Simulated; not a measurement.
# What other settings do to the phonons of MgI2 monolayer (1T)

Which inputs matter for the phonons of MgI2 monolayer (1T), and which break the run?

Main program and level: unnamed code; DFT PBE, scalar-relativistic, plane waves, PAW.

## Step 1: Set-up

The cell holds 3 atoms: 1 Mg and 2 I. Its edges and angles: a = 4.206 Å, b = 4.206 Å, c = 30.400 Å, α = 90.0°, β = 90.0°, γ = 120.0°. Vacuum lies along c.

Structure file:

```cif
data_structure
_symmetry_space_group_name_H-M 'P 1'
_symmetry_Int_Tables_number 1
_cell_length_a 4.2062
_cell_length_b 4.2062
_cell_length_c 30.4000
_cell_angle_alpha 90.000
_cell_angle_beta 90.000
_cell_angle_gamma 120.000
_cell_volume 465.79
loop_
_atom_site_label
_atom_site_type_symbol
_atom_site_fract_x
_atom_site_fract_y
_atom_site_fract_z
_atom_site_occupancy
Mg1 Mg 0.00000 0.00000 0.32895 1
I2 I 0.33333 0.66667 0.38399 1
I3 I 0.66667 0.33333 0.27391 1
```

## Step 2: Zone-centre response

The cell comes from relaxations at this level that are not shown. The zone centre comes first: it holds the modes that light can see, as far as symmetry allows. The response to a homogeneous field gives the Born charges and the dielectric tensor, and its change with displacement the Raman tensors.

File input.yaml:

```yaml
crystal:
  lattice:
    - [4.2062298052, 0.0, 0.0]
    - [-2.1031149026, 3.6427018655, 0.0]
    - [0.0, 0.0, 30.4]
  atoms:
    - { symbol: Mg, position: [0.0, 0.0, 0.3289473684] }
    - { symbol: I, position: [0.3333333333, 0.6666666667, 0.3839861449] }
    - { symbol: I, position: [0.6666666667, 0.3333333333, 0.2739085919] }
  periodic: [true, true, false]
kpoints:
  mp_grid: { grid: [6, 6, 1] }
hamiltonian:
  xc: pbe
scf:
  occupations: { method: fixed }
output:
  eigenvalues: true
phonons:
  method: dfpt
  dielectric: true
  raman: true
```

Launch:

```bash
dft run input.yaml --threads 8 --pin off --max-ram 14336MiB --backend cpu --events-out ev --progress --plain --runs-dir out
```

Numbers of over 12 decimals in the logs are rounded to 6 here.

What it wrote:

```text
Warning: phonons.dielectric: true without phonons.rigid_motions: the static dielectric tensor ε⁰ will be withheld (ε∞, Z* and the rows of modes are given); for a crystal or a slab, whose only rigid motions are the translations, set phonons.rigid_motions: translations
Warning: crystal.symmetry: narrowed to the stabiliser of the run's FFT grids — unitary ops 12 → 6. A phonons.method: dfpt run fills in the rows of the dynamical matrix that it does not solve by its symmetry operations, which is exact only for operations that map its FFT grids onto themselves: filled in by any other, the frequencies could depend on the order in which like atoms are typed, or, by more than the grids' own error, on where the crystal sits among the grids' points. Excluded: 6 operations. The run can therefore solve more perturbations, solve them on more k-points, or both, and cost more. [rest of the remark cut]
Engine: dft, x86_64-unknown-linux-gnu
Pseudopotentials: kind: paw
Pseudopotential: Mg, paw, valence charge 10, recommended cutoff 420 eV (normal), Mg.paw
Pseudopotential: I, paw, valence charge 17, recommended cutoff 420 eV (normal), I.paw
Functional definition: PBE
  parameter kappa = 0.804
  parameter beta = 0.066725
  exchange = pbe_x(kappa = kappa, mu = beta*pi^2/3)
  correlation = pbe_c(beta = beta)
Crystal: 3 atoms, lattice volume = 465.790 Å³
Basis set: ecut = 420 eV, 8975 PW (Γ), exchange–correlation on 60×60×432 points (8 copies of the dense FFT grid, shifted against one another)
Bands: 27, of which v1, the nominal top of the filled ones, is band 22 counted from 1 (21 counted from 0)
Symmetry: 12 space group operations
k-points: 13 of 36 (irreducible under 2 space group operations, time reversal used)
Non-local potential: Mg, projectors of the file, l = 0: 3, l = 1: 2, l = 2: 1
Non-local potential: I, projectors of the file, l = 0: 2, l = 1: 2, l = 2: 2, l = 3: 2
PAW form: soft (Blöchl's): semilocal exchange-correlation on the pseudo side does not see the compensation charge
PAW one-centre angular grid: Mg, 110 points (default); XC on 64 Gauss nodes
PAW one-centre angular grid: I, 590 points (default); XC on 64 Gauss nodes
Initial density: superposition of atomic densities (neutral atoms: chi_scale 0, normalization atom), corrected by the library's trained network
Initial wavefunctions: pseudopotential atomic-orbital guess
Functional: x = pbe(κ = 0.804, μ = 0.219515), c = pbe(β = 0.066725)
SCF iter   1: F=—  HF=-16952.817449 eV  |F-HF|=—  |Δ(HF+E_count)|=         —  Δρ=4.51e-4  dr2=2.11e-3  ethr=1.77e-3  ⟨swp⟩=9.3  Hψ=2002  notcnv=0  defer=38
preconditioner: auto → Resta (q_TF=auto, 1.841 Å⁻¹)  ε∞=1.5  [insulator: Δε(μ)=3.642 eV  Ē_g=10.072 eV  n_scr=58 (ndim 8)  ℏωp=6.9 eV  f_vac=0.760  ε∞_Penn≈1.5  vacuum switching on, ρ_ref=7.4e-3 e/Å³]
SCF iter   2: F=—  HF=-16952.814494 eV  |F-HF|=—  |Δ(HF+E_count)|=   2.95e-3  Δρ=2.26e-4  dr2=2.82e-4  ethr=4.80e-6  ⟨swp⟩=5.7  Hψ=989  notcnv=0  defer=39
SCF iter   3: F=—  HF=-16952.814710 eV  |F-HF|=—  |Δ(HF+E_count)|=   2.16e-4  Δρ=8.62e-5  dr2=4.45e-5  ethr=6.41e-7  ⟨swp⟩=3.4  Hψ=740  notcnv=0  defer=38
SCF iter   4: F=—  HF=-16952.814785 eV  |F-HF|=—  |Δ(HF+E_count)|=   7.51e-5  Δρ=2.17e-5  dr2=4.01e-6  ethr=1.01e-7  ⟨swp⟩=4.2  Hψ=769  notcnv=0  defer=37
SCF iter   5: F=—  HF=-16952.814725 eV  |F-HF|=—  |Δ(HF+E_count)|=   6.01e-5  Δρ=5.20e-6  dr2=4.33e-7  ethr=9.11e-9  ⟨swp⟩=3.0  Hψ=533  notcnv=0  defer=38
SCF iter   6: F=—  HF=-16952.814725 eV  |F-HF|=—  |Δ(HF+E_count)|=   2.55e-7  Δρ=1.23e-6  dr2=5.62e-9  ethr=9.84e-10  ⟨swp⟩=3.0  Hψ=500  notcnv=0  defer=39
SCF iter   7: F=—  HF=-16952.814725 eV  |F-HF|=—  |Δ(HF+E_count)|=   9.75e-8  Δρ=3.08e-7  dr2=6.83e-10  ethr=1.28e-11  ⟨swp⟩=4.2  Hψ=758  notcnv=0  defer=37
SCF iter   8: F=-16952.814725 eV  HF=-16952.814725 eV  |F-HF|=2.73e-10  |Δ(HF+E_count)|=   6.69e-9  Δρ=4.57e-8  dr2=8.54e-12  ethr=1.00e-12  ⟨swp⟩=32.5  Hψ=3886  notcnv=0
SCF 1 converged in 8 iterations: F = -16952.814725 eV  dr2 = 8.54e-12
  greatest PAW one-centre occupation: 1.000 electrons in one spin orbital (limit 2), on the Mg atom at site 0 (counted from 0), in its partial waves of l = 0
DFPT response loops at Γ: preconditioner auto → none (the input reference at scf.mixing.eps_inf says where Resta's filter doesn't serve); β = 0.50; Broyden in place of MSR1
── the response to a field inside a basis, on 14×14×2 k-points: an SCF that follows is theirs, and a resumed run solves both again ──
Bands: 23, of which v1, the nominal top of the filled ones, is band 22 counted from 1 (21 counted from 0)
k-points: 105 of 392 (irreducible under 2 space group operations, time reversal used)
Initial density: handed on by an earlier stage of this run
Initial wavefunctions: pseudopotential atomic-orbital guess (no wavefunctions were taken with the density)
Eigensolver: Dense (105 Hₖ)
SCF iter   1: F=—  HF=-16952.808344 eV  |F-HF|=—  |Δ(HF+E_count)|=         —  Δρ=3.32e-5  dr2=2.20e-6  ethr=1.00e-1
preconditioner: auto → Resta (q_TF=auto, 1.841 Å⁻¹)  ε∞=1.7  [insulator: Δε(μ)=3.680 eV  Ē_g=8.181 eV  n_scr=58 (ndim 8)  ℏωp=6.9 eV  f_vac=0.761  ε∞_Penn≈1.7  vacuum switching on, ρ_ref=4.9e-3 e/Å³]
SCF iter   2: F=—  HF=-16952.808347 eV  |F-HF|=—  |Δ(HF+E_count)|=   2.82e-6  Δρ=1.71e-5  dr2=5.04e-7  ethr=5.00e-9
SCF iter   3: F=—  HF=-16952.808348 eV  |F-HF|=—  |Δ(HF+E_count)|=   1.20e-6  Δρ=3.09e-6  dr2=9.85e-8  ethr=1.15e-9
SCF iter   4: F=—  HF=-16952.808348 eV  |F-HF|=—  |Δ(HF+E_count)|=   1.38e-8  Δρ=7.41e-7  dr2=2.78e-9  ethr=2.24e-10
SCF iter   5: F=—  HF=-16952.808348 eV  |F-HF|=—  |Δ(HF+E_count)|=   5.04e-9  Δρ=2.33e-7  dr2=2.01e-10  ethr=6.32e-12
SCF iter   6: F=-16952.808348 eV  HF=-16952.808348 eV  |F-HF|=3.64e-11  |Δ(HF+E_count)|=  6.08e-10  Δρ=3.75e-8  dr2=5.05e-12  ethr=1.00e-12
SCF 1 converged in 6 iterations: F = -16952.808348 eV  dr2 = 5.05e-12
DFPT response loops at Γ: mixed as the last ones told, above
DFPT response loops at Γ: mixed as the last ones told, above
SCF converged after 8 iterations
Free energy (F): -16952.814725 eV
Harris-Foulkes:  -16952.814725 eV  (|F-HF|=2.73e-10)
Internal energy: -16952.814725 eV  (E = F + TS)
E sigma→0 (E₀):  -16952.814725 eV
Fermi energy:    -6.470262 eV
--- Per-component energies (eV) ---
  E_band       = -1617.288823
  E_kinetic    = 453.027088
  E_local      = -71988.977704  (includes V_loc(G=0)·N_el)
  E_nonlocal   = -85.662530
  E_hartree    = 35581.205417
  E_xc         = -284.716003
  E_vxc        = -294.060976  (∫ρ·V_xc dr)
  E_paw        = -9926.412887  (= ΣΔE_a)
  E_vpaw       = -864.025488  (= ΣTr[D̂ρ^β])
  E_aug_tail   = -0.000019  (compensation charges beyond the density's cutoff)
  E_ewald      = 29298.721913
  E_smearing   = -0.000000  (= −TS)
  E_closure    = -0.000000  (closes the sum)
  Σ components = -16952.814725   (vs F -16952.814725, Δ=0.00e0)
--- Band table (eV; the first three rows and the last of 13) ---
  k-point 0: bands = [... 18 lower, -6.7393, -6.7393, -6.4703, -6.4703, -2.4790, -1.5628 (-1.5628°), -0.3940 (-0.3995°), -0.3360, ... 1 higher]
  k-point 1: bands = [... 18 lower, -7.1919, -7.0172, -6.9115, -6.5429, -1.8466, -0.9817 (-0.9818°), -0.3127 (-0.3133°), -0.2865, ... 1 higher]
  k-point 2: bands = [... 18 lower, -7.8503, -7.4194, -6.9596, -6.7636, -2.3929, -0.9374, -0.3768 (-0.3768°), 0.5098, ... 1 higher]
  k-point 12: bands = [... 18 lower, -8.1770, -7.7645, -7.2573, -6.9491, -2.1773, -0.3381, 0.0323, 0.2673, ... 1 higher]
  ° read free of the cell's end (the report's vacuum.weakly_bound_levels)
--- Phonons (Γ-DFPT): 6 representative perturbations + reference, on 13 of 36 k-points (Σ response iterations 28) ---
  ASR residual: 7.316e-5 → 0.000e0 eV/Å²; symmetrization residual: 4.250e-5 eV/Å²
  The last average, over the group as it would stand without the narrowing to the FFT grids, took up to 3.459e-6 eV/Å² of the zone centre's force constants
  ASR residual per site (eV/Å²): 2.36e-5 6.95e-5 7.32e-5
  Γ frequencies (cm⁻¹): 0.00 0.00 0.00 58.57 58.57 100.76 160.73 160.73 277.58
  ε∞ (high-frequency dielectric tensor):
        1.761910     0.000000     0.000000
        0.000000     1.761910     0.000000
        0.000000     0.000000     1.170527
  α∞ (the layer's polarisability for a field applied outside it; Å, Gaussian; ε∞ is over the cell's 30.400 Å):
        1.843177     0.000000     0.000000
        0.000000     1.843177     0.000000
        0.000000     0.000000     0.412532
  ε⁰ (static dielectric tensor): not given — the deck does not say what the cell's rigid motions are, and on a molecule in a box or a wire the rigid rotations would enter the sum over the modes at Γ. For a crystal or a slab, whose only rigid motions are the translations, set phonons.rigid_motions: translations.
  Born effective charges Z* (e; rows j = field, columns β = displacement):
    site 0:
         2.52935   -0.00000   -0.00000
         0.00000    2.52935   -0.00000
         0.00000   -0.00000    0.41244
    site 1:
        -1.26468    0.00000    0.00000
         0.00000   -1.26468    0.00000
        -0.00000    0.00000   -0.20622
    site 2:
        -1.26468   -0.00000   -0.00000
        -0.00000   -1.26468    0.00000
        -0.00000    0.00000   -0.20622
  Z* charge neutrality: 1.151e-3 e pre-enforcement
  solved inside a basis spanned on kpoints, on 14×14×2 k-points: ε∞ is read to err by 3.7e-3, Z* by 1.8e-2 e (field_mesh: kpoints solves on kpoints); Z* is corrected for what the basis lacks
  Raman tensors (in the event stream and the table raman_tensors.tsv): an entry may err by 2.7e-2 Å², one of the second-order susceptibility by 8.3e-20 pm/V (basis, points and sum rule); their sum over the sites missed zero by 1.110e-16 Å² ahead of its enforcement
  optical modes at Γ without the LO–TO term, one row a degenerate level:
      ω (cm⁻¹)  modes    IR ((D/Å)²/amu)  static Raman (Å⁴/amu)  depolarisation
         58.57      2             0.0000                 0.1940           0.750
        100.76      1             0.0000                 8.6448           0.065
        160.73      2            13.3086                 0.0000               —
        277.58      1             0.1769                 0.0000               —
```

The job ended after 7.4 min (8 threads of Intel Xeon 6975P-C (Granite Rapids), shared host; peak memory 3.7 GiB).

This step gave:

| Item | Value |
| --- | --- |
| gap on the k-mesh | 3.658 eV |
| sum-rule residual before enforcement | 7.32e-5 eV/Å² |
| miss of the charge sum rule | 0.001151 e |
| estimated error of the dielectric tensor | 0.003651 |
| estimated error of the Born charges | 0.01832 e |
| point group | -3m |
| area per atom | 5.107 Å² |
| highest optical mode at the zone centre (no LO-TO term) | 277.6 cm⁻¹ |
| lowest optical zone-centre mode | 58.57 cm⁻¹ |
| largest Born charge (third of the trace) | 1.824 e |

Without the LO-TO term. Patterns of degenerate modes are one choice out of their space. The modes at Γ (shares of kinetic energy by element, %):

| mode | frequency (cm⁻¹) | symmetry | Mg % | I % |
| --- | --- | --- | --- | --- |
| 1 | 0.0 | acoustic | 9 | 91 |
| 2 | 0.0 | acoustic | 9 | 91 |
| 3 | 0.0 | acoustic | 9 | 91 |
| 4 | 58.6 | Eg | 0 | 100 |
| 5 | 58.6 | Eg | 0 | 100 |
| 6 | 100.8 | A1g | 0 | 100 |
| 7 | 160.7 | Eu | 91 | 9 |
| 8 | 160.7 | Eu | 91 | 9 |
| 9 | 277.6 | A2u | 91 | 9 |

Displacements in mode 5 (58.6 cm⁻¹), the largest set to 1:
```
Mg1  0.00  0.00  0.00
I2   1.00 -0.09  0.00
I3  -1.00  0.09  0.00
```

Displacements in mode 9 (277.6 cm⁻¹), the largest set to 1:
```
Mg1  0.00  0.00  1.00
I2   0.00  0.00 -0.10
I3   0.00  0.00 -0.10
```

Before it was imposed, the acoustic sum rule was missed by 7.3e-5 eV/Å² and the charge sum rule by 0.0012 e. Small misses are needed for a sound result but don't prove that mesh and cutoff are converged. The lowest optical mode is real, 58.6 cm⁻¹.

## Step 3: Phonons on a q mesh

Stability and thermal properties need the whole zone. Linear response on a 3×3×1 q mesh gives force constants as far as a supercell of that size would, and the tensors from the zone-centre run are typed in so that the long-range dipole term is interpolated apart.

input.yaml, the sections that differ from step 2:

```yaml
phonons:
  method: dfpt
  qmesh: [3, 3, 1]
  temperatures: { t_max: 1000, t_step: 50 }
  qpath:
    path:
      - [0.0, 0.0, 0.0]
      - [0.5, 0.0, 0.0]
      - [0.33333333, 0.33333333, 0.0]
      - [0.0, 0.0, 0.0]
    npoints: 10
  isolated: true
  non_analytic_term:
    high_frequency_dielectric_tensor: [[1.7619, 0.0, 0.0], [0.0, 1.7619, 0.0], [0.0, 0.0, 1.1705]]
    born_effective_charges:
      - { species: Mg, tensor: [[2.5294, 0.0, 0.0], [0.0, 2.5294, 0.0], [0.0, 0.0, 0.4124]] }
      - { species: I, tensor: [[-1.2647, 0.0, 0.0], [0.0, -1.2647, 0.0], [0.0, 0.0, -0.2062]] }
      - { species: I, tensor: [[-1.2647, 0.0, 0.0], [0.0, -1.2647, 0.0], [0.0, 0.0, -0.2062]] }
    source: "zone-centre run at this cell"
# crystal, kpoints, hamiltonian, scf, output: as in step 2
```

What it wrote:

```text
Warning: phonons: the dynamical matrix that this run interpolates holds no multipole term above the dipole-dipole one, and a site of this crystal is no centre of inversion, so its interpolated transverse optical and acoustic branches and sound speeds can stay off near Gamma, and the density of states and the thermodynamics with them. What a run solves at a wave vector of phonons.qpoints, Gamma apart, where the deck admits one, is free of this, and under fd what a larger phonons.supercell samples
[...]
Crystal: 3 atoms, lattice volume = 465.790 Å³
Basis set: ecut = 420 eV, 8975 PW (Γ), exchange–correlation on 60×60×432 points (8 copies of the dense FFT grid, shifted against one another)
Bands: 27, of which v1, the nominal top of the filled ones, is band 22 counted from 1 (21 counted from 0)
Symmetry: 12 space group operations
k-points: 7 of 36 (irreducible under 6 space group operations, time reversal used)
[...]
SCF iter   1: F=—  HF=-16952.817958 eV  |F-HF|=—  |Δ(HF+E_count)|=         —  Δρ=4.53e-4  dr2=2.12e-3  ethr=1.77e-3  ⟨swp⟩=9.0  Hψ=1018  notcnv=0  defer=20
[...]
SCF iter   8: F=-16952.814725 eV  HF=-16952.814725 eV  |F-HF|=4.15e-10  |Δ(HF+E_count)|=   6.41e-9  Δρ=3.97e-8  dr2=6.15e-12  ethr=1.00e-12  ⟨swp⟩=29.9  Hψ=2099  notcnv=0
SCF 1 converged in 8 iterations: F = -16952.814725 eV  dr2 = 6.15e-12
[...]
NSCF: frozen V_eff on 7 k-points
[...]
DFPT response loops at q = (0, 0, 0) (fractional): preconditioner auto → none (the input reference at scf.mixing.eps_inf says where Resta's filter doesn't serve); β = 0.50; Broyden in place of MSR1
[...]
SCF converged after 8 iterations
Free energy (F): -16952.814725 eV
[...]
Internal energy: -16952.814725 eV  (E = F + TS)
E sigma→0 (E₀):  -16952.814725 eV
Fermi energy:    -6.470259 eV
[...]
--- Band table (eV; the first three rows and the last of 7) ---
  k-point 0: bands = [... 18 lower, -6.7393, -6.7393, -6.4703, -6.4703, -2.4790, -1.5628 (-1.5628°), -0.3940 (-0.3995°), -0.3359, ... 1 higher]
  k-point 1: bands = [... 18 lower, -7.1919, -7.0172, -6.9115, -6.5429, -1.8466, -0.9817 (-0.9818°), -0.3127 (-0.3133°), -0.2864, ... 1 higher]
  k-point 2: bands = [... 18 lower, -7.8503, -7.4194, -6.9596, -6.7636, -2.3929, -0.9374, -0.3768 (-0.3768°), 0.5098, ... 1 higher]
  k-point 6: bands = [... 18 lower, -8.7689, -8.2645, -7.1454, -7.1454, -2.0189, 0.0595, 0.0595, 1.4720, ... 1 higher]
  ° read free of the cell's end (the report's vacuum.weakly_bound_levels)
--- Phonons (Γ-DFPT): 6 representative perturbations + reference (Σ response iterations 24) ---
  ASR residual: 6.383e-5 → 0.000e0 eV/Å²; symmetrization residual: 1.868e-5 eV/Å²
[...]
ASR residual per site (eV/Å²): 2.75e-6 6.38e-5 6.34e-5
  Γ frequencies (cm⁻¹): 0.00 0.00 0.00 58.57 58.57 100.76 160.73 160.73 277.58
--- Phonons (arbitrary-q DFPT): 3 irreducible q on the 3×3×1 mesh ---
  q = [0.0000, 0.0000, 0.0000] (star 1, of the zone-centre solve; hermiticity 5.94e-6, symmetrization 2.74e-11, taken by the last average 2.66e-6): 0.00 0.00 0.00 58.57 58.57 100.76 160.73 160.73 277.58
  q = [0.0000, 0.3333, 0.0000] (star 6, 9 solved perturbations on 21 of 36 k-point pairs; hermiticity 1.24e-5, symmetrization 9.77e-10, taken by the last average 3.53e-6): 38.67 46.73 62.74 70.38 89.80 97.16 159.89 174.64 243.72
  q = [0.3333, 0.3333, 0.0000] (star 2, 6 solved perturbations in 93 linear systems a pass and spin channel, the states on 21 of 36 k-point pairs; hermiticity 3.34e-6, symmetrization 2.62e-7, taken by the last average 4.89e-6): 61.20 66.35 66.35 85.77 85.77 93.84 153.91 198.86 198.86
  sum rule: each row above includes the acoustic sum rule's correction from the zone centre's row sums; it moved no ω² by more than (0.37 cm⁻¹)²
  mesh force constants: q→R imaginary residual 1.27e-16; ASR residual 6.383e-5 → 0.000e0 eV/Å²; symmetrization residual 3.553e-15 eV/Å²
  interpolated dispersion: 31 rows × 9 modes
  density of states and harmonic sums: on the 18×18×1 q-mesh, interpolated from the force constants of a 3×3×1 supercell (with the dipole–dipole term of supplied tensors)
  largest difference from the sums on the solved wave vectors: F 8.99e-2 eV, S 1.13e-4 and C_V 2.31e-5 eV/K
  zero-point energy: 0.060831 eV/cell   skipped modes (ω ≤ 0): 6, of them read as no rigid motion or as one in doubt: 3 (5.556e-2 modes/cell left out, lowest -6.33 cm⁻¹)   left out of the sums: 7.20e-3 of the cell's modes: C_V's classical limit lies that fraction below 3 k_B per atom; for a crystal, a wire or a layer, F and S can be off by more, and a phonons.interpolated_qmesh denser along its periods is the remedy for the sampling
```

Wall time 58 s (8 threads); peak memory 1.9 GiB.

Numbers from this step:

```yaml
sum_rule_residual_before_enforcement: 6.38e-5 eV/Å²
lowest_frequency_on_the_path: -6.096 cm⁻¹
highest_frequency_on_the_path_or_at_a_solved_wavevector: 277.6 cm⁻¹
lowest_mode_on_the_q_mesh_acoustic_modes_at_gamma_apart: 38.67 cm⁻¹
```

Frequencies (cm⁻¹) solved at each irreducible wavevector; negative means imaginary. Frequencies by wavevector, by row:

| q in reciprocal lattice units | star | mode 1 | mode 2 | mode 3 | mode 4 | mode 5 | mode 6 | mode 7 | mode 8 | mode 9 |
| --- | --- | --- | --- | --- | --- | --- | --- | --- | --- | --- |
| 0 0 0 | 1 | 0 | 0 | 0 | 58.6 | 58.6 | 100.8 | 160.7 | 160.7 | 277.6 |
| 0 0.3333 0 | 6 | 38.7 | 46.7 | 62.7 | 70.4 | 89.8 | 97.2 | 159.9 | 174.6 | 243.7 |
| 0.3333 0.3333 0 | 2 | 61.2 | 66.3 | 66.3 | 85.8 | 85.8 | 93.8 | 153.9 | 198.9 | 198.9 |

Symmetry leaves 3 wavevectors to solve. The lowest mode among them, the acoustic zeros apart, lies at q = (0, 0.333, 0) and is real, 38.7 cm⁻¹. Between them the interpolated path dips to 6i cm⁻¹.

[end of part 1 of 2]

[Logs are printed without paths, hosts, clocks, repeated set-up lines and the standing remarks that a program may print on its own settings, such as how far it seeks lower states.]

[Hosts, paths, dates, database ids (printed as entryN), source tags and the programs' standing remarks are cut or masked in the printed files.]
